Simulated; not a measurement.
# Phonons of Ti2Nb in the C11b ordering

The plan: relax Ti2Nb in the C11b ordering, check its phonons, and, if the lattice is stable, compute its Eliashberg function and ρ(T).

Calculated with an electronic-structure code; DFT LDA, scalar-relativistic, plane waves, PAW.

The structure was built from a prototype and need not be the compound's stable phase.

## Step 1: The structure

The structure is tetragonal, space group I4/mmm (No. 139). The conventional cell has a = 3.287 Å, b = 3.287 Å, c = 9.861 Å, α = 90.00°, β = 90.00°, γ = 90.00°. Nb has 8 Ti at 2.85 Å nearest. Ti has 4 Ti at 2.85 Å and 4 Nb at 2.85 Å nearest. Farther neighbours are not listed.

## Step 2: Rough relaxation

Large forces or a large pressure at the start call for a first relaxation with loose thresholds.

File input.yaml:

```yaml
crystal:
  lattice:
    - [3.28707, 0.0, 0.0]
    - [0.0, 3.28707, 0.0]
    - [1.64354, 1.64354, 4.93061]
  atoms:
    - { symbol: Nb, position: [0.0, 0.0, 0.0] }
    - { symbol: Ti, position: [0.66666667, 0.66666667, 0.66666667] }
    - { symbol: Ti, position: [0.33333333, 0.33333333, 0.33333333] }
kpoints:
  mp_grid: { grid: [6, 6, 6] }
hamiltonian:
  xc: lda
scf:
  occupations: { method: gaussian, width: 0.1 }
output:
  forces: true
  stress: true
  eigenvalues: true
relax:
  adjacent_minimum: "off"
  f_tol: 0.05
  max_steps: 80
  cell: { stress_tol: 0.5 }
```

Started as:

```
$ dft run input.yaml --threads 4 --pin off --max-ram 8192MiB --backend cpu --events-out ev --progress --plain --runs-dir out
```

Numbers of over 12 decimals in the logs are rounded to 6 here.

The program printed:

```text
The last accepted step is kept in <dir> (removed where the run ends without a failure and the disk answers)
Engine: dft, aarch64-unknown-linux-gnu
Pseudopotentials: kind: paw
Pseudopotential: Nb, paw, valence charge 13, recommended cutoff 420 eV (normal), Nb.paw
Pseudopotential: Ti, paw, valence charge 12, recommended cutoff 420 eV (normal), Ti.paw
Functional definition: SPW92
  exchange = slater_x
  correlation = pw_c
Crystal: 3 atoms, lattice volume = 53.274 Å³
Basis set: ecut = 420 eV, 1045 PW (Γ)
Bands: 23, of which v1, the nominal top of the filled ones, is band 19 counted from 1 (18 counted from 0)
Symmetry: 16 space group operations
Space group: I4/mmm (ITA 139), of the structure as read, at distance tolerance 3.8e-5 Å
k-points: 30 of 216
Non-local potential: Nb, projectors of the file, l = 0: 3, l = 1: 2, l = 2: 2, l = 3: 1
Non-local potential: Ti, projectors of the file, l = 0: 3, l = 1: 2, l = 2: 3, l = 3: 1
PAW form: soft (Blöchl's): semilocal exchange-correlation on the pseudo side does not see the compensation charge
PAW frozen core: Nb, regenerated for the run's functional, and the local potential with it (the file was generated under x = pbe(κ = 0.804, μ = 0.219515), c = pbe(β = 0.066725))
PAW frozen core: Ti, regenerated for the run's functional, and the local potential with it (the file was generated under x = pbe(κ = 0.804, μ = 0.219515), c = pbe(β = 0.066725))
PAW one-centre angular grid: Nb, 590 points (default); XC on 64 Gauss nodes
PAW one-centre angular grid: Ti, 590 points (default); XC on 64 Gauss nodes
Initial density: superposition of atomic densities (neutral atoms: chi_scale 0, normalization atom), corrected by the library's trained network
Initial wavefunctions: pseudopotential atomic-orbital guess
Functional: x = slater, c = lda
SCF iter   1: F=—  HF=-9342.854209 eV  |F-HF|=—  |Δ(HF+E_count)|=         —  Δρ=7.75e-3  dr2=4.82e-2  ethr=1.77e-3  ⟨swp⟩=4.1  Hψ=2458  notcnv=0
preconditioner: auto → Kerker (q_TF=auto, 2.567 Å⁻¹)  [metal: Δε(μ)=0.029 eV  Ē_g=2.817 eV  σ=0.100 eV  W_gap=0.16  n_scr=12 (ndim 8)  ℏωp=18.3 eV  f_vac=0.000  D(μ)=6.88/eV (n_scr^D=110)]
SCF iter   2: F=—  HF=-9342.850069 eV  |F-HF|=—  |Δ(HF+E_count)|=   4.14e-3  Δρ=3.95e-3  dr2=8.26e-3  ethr=1.30e-4  ⟨swp⟩=1.0  Hψ=930  notcnv=0
SCF iter   3: F=—  HF=-9342.849300 eV  |F-HF|=—  |Δ(HF+E_count)|=   7.69e-4  Δρ=7.47e-4  dr2=2.09e-4  ethr=2.23e-5  ⟨swp⟩=2.1  Hψ=779  notcnv=0
SCF iter   4: F=—  HF=-9342.849299 eV  |F-HF|=—  |Δ(HF+E_count)|=   1.20e-6  Δρ=1.60e-4  dr2=1.08e-5  ethr=5.64e-7  ⟨swp⟩=2.2  Hψ=1050  notcnv=0
SCF iter   5: F=—  HF=-9342.849293 eV  |F-HF|=—  |Δ(HF+E_count)|=   5.38e-6  Δρ=3.83e-5  dr2=7.28e-7  ethr=2.93e-8  ⟨swp⟩=2.8  Hψ=1262  notcnv=0
SCF iter   6: F=-9342.849293 eV  HF=-9342.849293 eV  |F-HF|=5.23e-8  |Δ(HF+E_count)|=   1.56e-7  Δρ=8.26e-6  dr2=6.89e-8  ethr=2.70e-10  ⟨swp⟩=5.5  Hψ=2635  notcnv=0
SCF 1 converged in 6 iterations: F = -9342.849293 eV  dr2 = 6.89e-8
  greatest PAW one-centre occupation: 0.999 electrons in one spin orbital (limit 2), on the Ti atom at site 2 (counted from 0), in its partial waves of l = 0
relax step   1: F+E_penalty+E_count = -9342.84929292 eV  Δ(F+E_penalty+E_count) = +0.000e0 eV  max|allowed force component| = 5.590e-1 eV/Å  Δτ_max = 0.0000 Å  P = -11.336 GPa  Ω = 53.274 Å³  (6 SCF iters, dr2 threshold 1.00e-7 eV, accepted)
Crystal: 3 atoms, lattice volume = 46.870 Å³
Basis set: ecut = 420 eV, 955 PW (Γ)
Initial density: handed on by an earlier stage of this run
Initial wavefunctions: those handed on with the density
iter 1 solved again at ethr=9.29e-4 eV; its pass at ethr=3.10e-3 eV (dr2=3.44e-1 eV) is discarded
SCF iter   1: F=—  HF=-9343.082917 eV  |F-HF|=—  |Δ(HF+E_count)|=         —  Δρ=1.57e-2  dr2=3.46e-1  ethr=9.29e-4  ⟨swp⟩=1.1  Hψ=4148  notcnv=0
preconditioner: auto → Kerker (q_TF=auto, 2.623 Å⁻¹)  [metal: Δε(μ)=0.040 eV  Ē_g=3.234 eV  σ=0.100 eV  W_gap=0.22  n_scr=10 (ndim 8)  ℏωp=19.6 eV  f_vac=0.000  D(μ)=5.40/eV (n_scr^D=78)]
SCF iter   2: F=—  HF=-9343.050037 eV  |F-HF|=—  |Δ(HF+E_count)|=   3.29e-2  Δρ=6.28e-3  dr2=5.90e-2  ethr=9.29e-4  ⟨swp⟩=2.0  Hψ=791  notcnv=0
SCF iter   3: F=—  HF=-9343.041422 eV  |F-HF|=—  |Δ(HF+E_count)|=   8.62e-3  Δρ=1.39e-3  dr2=2.04e-3  ethr=1.59e-4  ⟨swp⟩=2.0  Hψ=884  notcnv=0
SCF iter   4: F=—  HF=-9343.040932 eV  |F-HF|=—  |Δ(HF+E_count)|=   4.90e-4  Δρ=2.12e-4  dr2=2.66e-5  ethr=5.52e-6  ⟨swp⟩=2.0  Hψ=877  notcnv=0
SCF iter   5: F=—  HF=-9343.040930 eV  |F-HF|=—  |Δ(HF+E_count)|=   2.16e-6  Δρ=5.68e-5  dr2=1.42e-6  ethr=7.20e-8  ⟨swp⟩=2.3  Hψ=1017  notcnv=0
SCF iter   6: F=-9343.040930 eV  HF=-9343.040930 eV  |F-HF|=4.03e-8  |Δ(HF+E_count)|=   1.01e-7  Δρ=1.06e-5  dr2=5.35e-8  ethr=8.11e-10  ⟨swp⟩=5.9  Hψ=2949  notcnv=0
the search or the solves at the SCF's close seem to have found levels that the self-consistency loop had missed (the run counts 3). By its estimate they hold under 1e-12 electrons; where the run keeps them, the occupations were computed again with them
SCF 2 converged in 6 iterations: F = -9343.040930 eV  dr2 = 5.35e-8
relax step   2: F+E_penalty+E_count = -9343.04092961 eV  Δ(F+E_penalty+E_count) = -1.916e-1 eV  max|allowed force component| = 1.223e-1 eV/Å  Δτ_max = 0.0704 Å  P = +5.643 GPa  Ω = 46.870 Å³  energy of the carried Pulay correction = +1.195e-3 eV  (6 SCF iters, dr2 threshold 3.00e-7 eV, accepted)
Crystal: 3 atoms, lattice volume = 48.699 Å³
Basis set: ecut = 420 eV, 971 PW (Γ)
iter 1 solved again at ethr=5.76e-6 eV; its pass at ethr=3.10e-3 eV (dr2=2.13e-3 eV) is discarded
SCF iter   1: F=—  HF=-9343.082070 eV  |F-HF|=—  |Δ(HF+E_count)|=         —  Δρ=2.26e-3  dr2=2.17e-3  ethr=5.76e-6  ⟨swp⟩=1.8  Hψ=4444  notcnv=0
preconditioner: auto → Kerker (q_TF=auto, 2.606 Å⁻¹)  [metal: Δε(μ)=0.014 eV  Ē_g=3.067 eV  σ=0.100 eV  W_gap=0.08  n_scr=10 (ndim 8)  ℏωp=19.2 eV  f_vac=0.000  D(μ)=6.21/eV (n_scr^D=102)]
SCF iter   2: F=—  HF=-9343.082039 eV  |F-HF|=—  |Δ(HF+E_count)|=   3.09e-5  Δρ=1.28e-3  dr2=5.66e-4  ethr=5.76e-6  ⟨swp⟩=1.1  Hψ=696  notcnv=0
SCF iter   3: F=—  HF=-9343.082016 eV  |F-HF|=—  |Δ(HF+E_count)|=   2.27e-5  Δρ=2.16e-4  dr2=2.51e-5  ethr=1.53e-6  ⟨swp⟩=2.1  Hψ=809  notcnv=0
SCF iter   4: F=—  HF=-9343.082007 eV  |F-HF|=—  |Δ(HF+E_count)|=   9.58e-6  Δρ=5.56e-5  dr2=1.38e-6  ethr=6.79e-8  ⟨swp⟩=2.2  Hψ=930  notcnv=0
iter 5 did not close the SCF: its close was put off for the readings that it lacked (scf_convergence_deferred on its scf_iter line)
SCF iter   5: F=-9343.082007 eV  HF=-9343.082007 eV  |F-HF|=7.49e-8  |Δ(HF+E_count)|=   5.18e-8  Δρ=1.32e-5  dr2=9.36e-8  ethr=3.72e-9  ⟨swp⟩=2.0  Hψ=885  notcnv=0
SCF iter   6: F=-9343.082007 eV  HF=-9343.082007 eV  |F-HF|=1.05e-9  |Δ(HF+E_count)|=   1.40e-8  Δρ=2.33e-6  dr2=2.26e-9  ethr=2.53e-10  ⟨swp⟩=2.0  Hψ=2114  notcnv=0
SCF 3 converged in 6 iterations: F = -9343.082007 eV  dr2 = 2.26e-9
relax step   3: F+E_penalty+E_count = -9343.08200678 eV  Δ(F+E_penalty+E_count) = -4.108e-2 eV  max|allowed force component| = 7.043e-2 eV/Å  Δτ_max = 0.0105 Å  P = -0.350 GPa  Ω = 48.699 Å³  energy of the carried Pulay correction = +8.387e-4 eV  (6 SCF iters, dr2 threshold 3.00e-7 eV, accepted)
[... from here on, the SCF cycles and remarks between the steps are left out ...]
relax step   4: F+E_penalty+E_count = -9343.08559591 eV  Δ(F+E_penalty+E_count) = -3.589e-3 eV  max|allowed force component| = 6.058e-3 eV/Å  Δτ_max = 0.0065 Å  P = -0.064 GPa  Ω = 48.608 Å³  energy of the carried Pulay correction = +8.561e-4 eV  (6 SCF iters, dr2 threshold 3.00e-7 eV, accepted)
relax step   5: F+E_penalty+E_count = -9343.08509148 eV  Δ(F+E_penalty+E_count) = +5.044e-4 eV  max|allowed force component| = 5.954e-3 eV/Å  Δτ_max = 0.0000 Å  P = -0.080 GPa  Ω = 48.608 Å³  stress off target by 5.16e-1 GPa  SCF on the basis re-selected at this cell (its energy is not comparable with the rows above)  (6 SCF iters)
relax step   6: F+E_penalty+E_count = -9343.08720059 eV  Δ(F+E_penalty+E_count) = -2.109e-3 eV  max|allowed force component| = 9.317e-4 eV/Å  Δτ_max = 0.0001 Å  P = +0.261 GPa  Ω = 48.509 Å³  energy of the carried Pulay correction = +1.945e-5 eV  (6 SCF iters, dr2 threshold 3.00e-7 eV, accepted)
relax step   7: F+E_penalty+E_count = -9343.09844479 eV  Δ(F+E_penalty+E_count) = -1.124e-2 eV  max|allowed force component| = 3.279e-1 eV/Å  Δτ_max = 0.0024 Å  P = +0.895 GPa  Ω = 48.412 Å³  energy of the carried Pulay correction = +3.568e-5 eV  (7 SCF iters, accepted)
relax step   8: F+E_penalty+E_count = -9343.10507589 eV  Δ(F+E_penalty+E_count) = -6.631e-3 eV  max|allowed force component| = 1.035e-1 eV/Å  Δτ_max = 0.0177 Å  P = +0.621 GPa  Ω = 48.418 Å³  energy of the carried Pulay correction = +3.471e-5 eV  (6 SCF iters, dr2 threshold 3.00e-7 eV, accepted)
relax step   9: F+E_penalty+E_count = -9343.04873248 eV  Δ(F+E_penalty+E_count) = +5.634e-2 eV  max|allowed force component| = 2.023e-1 eV/Å  Δτ_max = 0.0531 Å  P = +1.562 GPa  Ω = 48.215 Å³  energy of the carried Pulay correction = +7.253e-5 eV  (6 SCF iters, dr2 threshold 3.00e-7 eV, rejected (line search))
relax step  10: F+E_penalty+E_count = -9343.10450304 eV  Δ(F+E_penalty+E_count) = +5.728e-4 eV  max|allowed force component| = 3.721e-2 eV/Å  Δτ_max = 0.0233 Å  P = -0.394 GPa  Ω = 48.774 Å³  energy of the carried Pulay correction = -4.098e-5 eV  (7 SCF iters, rejected (line search))
relax step  11: F+E_penalty+E_count = -9343.10756107 eV  Δ(F+E_penalty+E_count) = -2.485e-3 eV  max|allowed force component| = 4.303e-3 eV/Å  Δτ_max = 0.0129 Å  P = -0.043 GPa  Ω = 48.617 Å³  energy of the carried Pulay correction = -7.263e-6 eV  (6 SCF iters, accepted)
iter 1 solved again at ethr=2.29e-8 eV; its pass at ethr=3.10e-3 eV (dr2=8.49e-6 eV) is discarded
SCF iter   1: F=—  HF=-9343.108331 eV  |F-HF|=—  |Δ(HF+E_count)|=         —  Δρ=2.95e-4  dr2=1.55e-6  ethr=2.29e-8  ⟨swp⟩=3.3  Hψ=4476  notcnv=0
preconditioner: auto → Kerker (q_TF=auto, 2.607 Å⁻¹)  [metal: Δε(μ)=0.041 eV  Ē_g=3.085 eV  σ=0.100 eV  W_gap=0.22  n_scr=10 (ndim 8)  ℏωp=19.2 eV  f_vac=0.000  D(μ)=3.67/eV (n_scr^D=32)]
SCF iter   2: F=—  HF=-9343.108342 eV  |F-HF|=—  |Δ(HF+E_count)|=   1.16e-5  Δρ=1.50e-4  dr2=4.71e-7  ethr=4.20e-9  ⟨swp⟩=2.2  Hψ=1228  notcnv=0
SCF iter   3: F=—  HF=-9343.108347 eV  |F-HF|=—  |Δ(HF+E_count)|=   4.49e-6  Δρ=9.40e-6  dr2=6.53e-9  ethr=1.27e-9  ⟨swp⟩=1.1  Hψ=693  notcnv=0
iter 4 did not close the SCF: its close was put off for the readings that it lacked (scf_convergence_deferred on its scf_iter line)
SCF iter   4: F=-9343.108347 eV  HF=-9343.108347 eV  |F-HF|=1.16e-10  |Δ(HF+E_count)|=   1.32e-8  Δρ=1.07e-6  dr2=4.90e-10  ethr=1.77e-11  ⟨swp⟩=2.0  Hψ=864  notcnv=0
iter 5 did not close the SCF: its close was put off for the readings that it lacked (scf_convergence_deferred on its scf_iter line)
SCF iter   5: F=-9343.108347 eV  HF=-9343.108347 eV  |F-HF|=1.27e-11  |Δ(HF+E_count)|=  1.11e-10  Δρ=1.72e-7  dr2=2.00e-11  ethr=1.33e-12  ⟨swp⟩=2.0  Hψ=875  notcnv=0
SCF iter   6: F=-9343.108347 eV  HF=-9343.108347 eV  |F-HF|=3.64e-12  |Δ(HF+E_count)|=  3.64e-12  Δρ=3.44e-8  dr2=4.97e-13  ethr=1.00e-12  ⟨swp⟩=1.0  Hψ=1500  notcnv=0
SCF 12 converged in 6 iterations: F = -9343.108347 eV  dr2 = 4.97e-13
relax step  12: F+E_penalty+E_count = -9343.10834671 eV  Δ(F+E_penalty+E_count) = -7.856e-4 eV  max|allowed force component| = 4.357e-3 eV/Å  Δτ_max = 0.0000 Å  P = -0.001 GPa  Ω = 48.617 Å³  stress off target by 2.04e-1 GPa  SCF on the basis re-selected at this cell (its energy is not comparable with the rows above)  (6 SCF iters)
basis re-selected at this cell: Δ(F+E_penalty+E_count) = -7.856e-4 eV, ΔP = +0.042 GPa vs the last step (what re-selecting the basis moved, of the pressure what is left beyond the Pulay correction that the steps carried, after the strain that the cell walked since its last selection, with what the two solves' SCF thresholds leave and, on support functions, any second-order correction that the steps lacked; it is no m [...]
SCF converged after 6 iterations
Free energy (F): -9343.108347 eV
Harris-Foulkes:  -9343.108347 eV  (|F-HF|=3.64e-12)
Internal energy: -9343.090020 eV  (E = F + TS)
E sigma→0 (E₀):  -9343.099183 eV
Entropy (-TS):   -0.018327 eV (-6.109 meV/atom)
Fermi energy:    15.945942 eV
--- Per-component energies (eV) ---
  E_band       = -331.485021
  E_kinetic    = 947.785089
  E_local      = -2206.539514  (includes V_loc(G=0)·N_el)
  E_nonlocal   = 150.591862
  E_hartree    = 846.080449
  E_xc         = -369.931001
  E_vxc        = -458.783320  (∫ρ·V_xc dr)
  E_paw        = -4964.588261  (= ΣΔE_a)
  E_vpaw       = -456.700244  (= ΣTr[D̂ρ^β])
  E_aug_tail   = 0.000210  (compensation charges beyond the density's cutoff)
  E_ewald      = -3747.566449
  E_core_change = 1.077595  (= ΣΔE_core)
  E_smearing   = -0.018327  (= −TS)
  E_closure    = 0.000000  (closes the sum)
  Σ components = -9343.108347   (vs F -9343.108347, Δ=0.00e0)
--- Forces (eV/Å), atoms counted from 1 ---
  atom   1  Nb     0.00000000    -0.00000000     0.00000000
  atom   2  Ti    -0.00000000    -0.00000000    -0.00435727
  atom   3  Ti     0.00000000     0.00000000     0.00435727
  max |Σ_I F_I| component: 8.67e-19 eV/Å
--- Stress (GPa, compression-positive) ---
        0.100608      -0.000000      -0.000000
       -0.000000       0.100608      -0.000000
       -0.000000      -0.000000      -0.204098
  P = ⅓ Tr σ = -0.0010 GPa (-0.010 kbar)
--- Band table (eV; the first three rows and the last of 30) ---
  k-point 0: bands = [... 15 lower, 14.6665, 15.0518, 15.7396, 17.1690, 17.1690, 17.3913, 17.3913, 17.4203]
  k-point 1: bands = [... 15 lower, 14.6894, 15.3361, 15.8690, 16.5885, 16.5885, 17.2192, 17.2192, 17.9841]
  k-point 2: bands = [... 15 lower, 13.7280, 16.2414, 16.3124, 16.3124, 16.4885, 16.8102, 16.8102, 17.6869]
  k-point 29: bands = [... 15 lower, 14.5793, 15.5802, 15.6773, 16.0120, 16.1114, 16.7085, 17.8335, 18.3319]
--- Relaxed structure (10 steps of the walk, 8 accepted, 2 SCFs on fresh bases) ---
  F+E_penalty+E_count = -9343.10834671 eV   max|allowed force component| = 4.357e-3 eV/Å   (the final SCF, on the basis selected at the relaxed cell)
  cell:  # Å, volume = 48.6174 Å³
    - [3.365106, -4.325653794676783e-13, -1.7062318639761402e-6]
    - [-4.3256537947199375e-13, 3.365106, -1.7062318639846524e-6]
    - [1.682555, 1.682555, 4.293332]
  atoms:
    - { symbol: Nb, position: [1.02616489003713e-19, 1.0261659385654222e-19, -2.052326238845887e-19] }
    - { symbol: Ti, position: [0.662802, 0.662802, 0.674395] }
    - { symbol: Ti, position: [0.337198, 0.337198, 0.325605] }
```

The job ended after 8 s (4 threads of Arm Neoverse V1, shared host; peak memory 0.38 GiB).

Relaxation path:

```
step  energy less that of the first step (eV)  largest force component (eV/Å)  pressure (GPa)  volume (Å³)
   1                                   0.0000                          0.5590          -11.34        53.27
   2                                  -0.1916                          0.1223            5.64        46.87
   3                                  -0.2327                          0.0704           -0.35        48.70
   4                                  -0.2363                          0.0061           -0.06        48.61
  5*                                  -0.2358                          0.0060           -0.08        48.61
   6                                  -0.2379                          0.0009            0.26        48.51
   7                                  -0.2492                          0.3279            0.90        48.41
   8                                  -0.2558                          0.1035            0.62        48.42
   9                                  -0.1994                          0.2023            1.56        48.21
  10                                  -0.2552                          0.0372           -0.39        48.77
  11                                  -0.2583                          0.0043           -0.04        48.62
 12*                                  -0.2591                          0.0044            0.00        48.62
```

Relaxation steps marked * repeat the geometry before them on a plane-wave basis chosen anew for their cell, so energy and pressure can jump there. Relaxation steps 9, 10 were tried and not accepted.

The run keeps the 16 symmetry operations that it works with, so distortions that break them were not tested.

```
     cell as run  before  after  change
           a (Å)   3.287  3.365  +2.4 %
           b (Å)   3.287  3.365  +2.4 %
           c (Å)   5.451  4.909  -9.9 %
           α (°)   72.45  69.95  -3.4 %
           β (°)   72.45  69.95  -3.4 %
volume (Å³/atom)   17.76  16.21  -8.7 %
```

The atoms that moved most (Å, as changes of fractional coordinates times the final cell):

```
atom     dx     dy      dz  length
 Ti2  0.000  0.000   0.033   0.033
 Ti3  0.000  0.000  -0.033   0.033
```

Final coordinates:

```xyz
3
Lattice="3.3651 0.0000 0.0000 0.0000 3.3651 0.0000 1.6826 1.6826 4.2933" Properties=species:S:1:pos:R:3 pbc="T T T"
Nb    0.0000    0.0000    0.0000
Ti    3.3651    3.3651    2.8954
Ti    1.6826    1.6826    1.3979
```

This step gave:

```yaml
pressure: -9.61e-4 GPa
volume_per_atom: 16.21 Å³
metallic_on_mesh: yes
gap_on_the_k_mesh: 0 eV
```

The largest force is now 0.0044 eV/Å and the largest stress component 0.20 GPa.

## Step 3: Relaxation

The structure is brought to rest under this functional.

input.yaml, the sections that differ from step 2:

```yaml
crystal:
  lattice:
    - [3.3651055564, 0.0, -1.7062e-06]
    - [0.0, 3.3651055564, -1.7062e-06]
    - [1.6825549551, 1.6825549551, 4.2933321998]
  atoms:
    - { symbol: Nb, position: [0.0, 0.0, 0.0] }
    - { symbol: Ti, position: [0.6628023014, 0.6628023014, 0.6743953971] }
    - { symbol: Ti, position: [0.3371976986, 0.3371976986, 0.3256046029] }
kpoints:
  mp_grid: { grid: [10, 10, 10] }
relax:
  adjacent_minimum: "off"
  f_tol: 0.005
  max_steps: 80
  cell: { stress_tol: 0.05 }
# hamiltonian, scf, output: as in step 2
```

The program printed:

```text
[the first part of the log is left out]
  E_paw        = -4964.623347  (= ΣΔE_a)
  E_vpaw       = -456.757258  (= ΣTr[D̂ρ^β])
  E_aug_tail   = 0.000215  (compensation charges beyond the density's cutoff)
  E_ewald      = -3746.527752
  E_core_change = 1.077595  (= ΣΔE_core)
  E_smearing   = -0.023937  (= −TS)
  E_closure    = 0.000000  (closes the sum)
  Σ components = -9343.085256   (vs F -9343.085256, Δ=0.00e0)
--- Forces (eV/Å), atoms counted from 1 ---
  atom   1  Nb    -0.00000000    -0.00000000     0.00000000
[...]
P = ⅓ Tr σ = -0.0033 GPa (-0.033 kbar)
--- Band table (eV; the first three rows and the last of 102) ---
[...]
--- Relaxed structure (4 steps of the walk, 4 accepted, 1 SCFs on fresh bases) ---
[...]
cell:  # Å, volume = 48.6516 Å³
    - [3.373605, -4.3365050426686615e-13, -1.7105342338103153e-6]
    - [-4.336505042669341e-13, 3.373605, -1.710534233810444e-6]
    - [1.686805, 1.686805, 4.274730]
  atoms:
    - { symbol: Nb, position: [0, 0, 0] }
    - { symbol: Ti, position: [0.663105, 0.663105, 0.673790] }
    - { symbol: Ti, position: [0.336895, 0.336895, 0.326210] }
```

Elapsed: 9.4 s, on 4 threads; peak memory 0.43 GiB.

Relaxation path:

```
step  energy less that of the first step (eV)  largest force component (eV/Å)  pressure (GPa)  volume (Å³)
   1                                   0.0000                          0.0109            0.12        48.62
   2                                  -0.0002                          0.0188           -0.15        48.72
   3                                  -0.0002                          0.0130           -0.02        48.67
   4                                  -0.0003                          0.0030            0.00        48.65
   5                                  -0.0003                          0.0030            0.00        48.65
```

The log counts 1 steps on a newly chosen plane-wave basis, not all of them marked here; energy and pressure can jump at such steps.

```
conventional cell, symmetrised  before  after  change
                         a (Å)   3.365  3.374  +0.3 %
                         b (Å)   3.365  3.374  +0.3 %
                         c (Å)   8.587  8.549  -0.4 %
              volume (Å³/atom)   16.21  16.22  +0.1 %
```

The relaxed structure:

```xyz
3
Lattice="3.3736 0.0000 0.0000 0.0000 3.3736 0.0000 1.6868 1.6868 4.2747" Properties=species:S:1:pos:R:3 pbc="T T T"
Nb    0.0000    0.0000    0.0000
Ti    3.3736    3.3736    2.8803
Ti    1.6868    1.6868    1.3945
```

Numbers from this step:

```
pressure        : -0.003267 GPa
volume per atom : 16.22 Å³
```

The largest force is now 0.0030 eV/Å and the largest stress component 0.021 GPa.

(Continued in part 2 of 3.)

[Logs are printed without paths, hosts, clocks, repeated set-up lines and the standing remarks that a program may print on its own settings, such as how far it seeks lower states.]

[Hosts, paths, dates, database ids (printed as entryN), source tags and the programs' standing remarks are cut or masked in the printed files.]
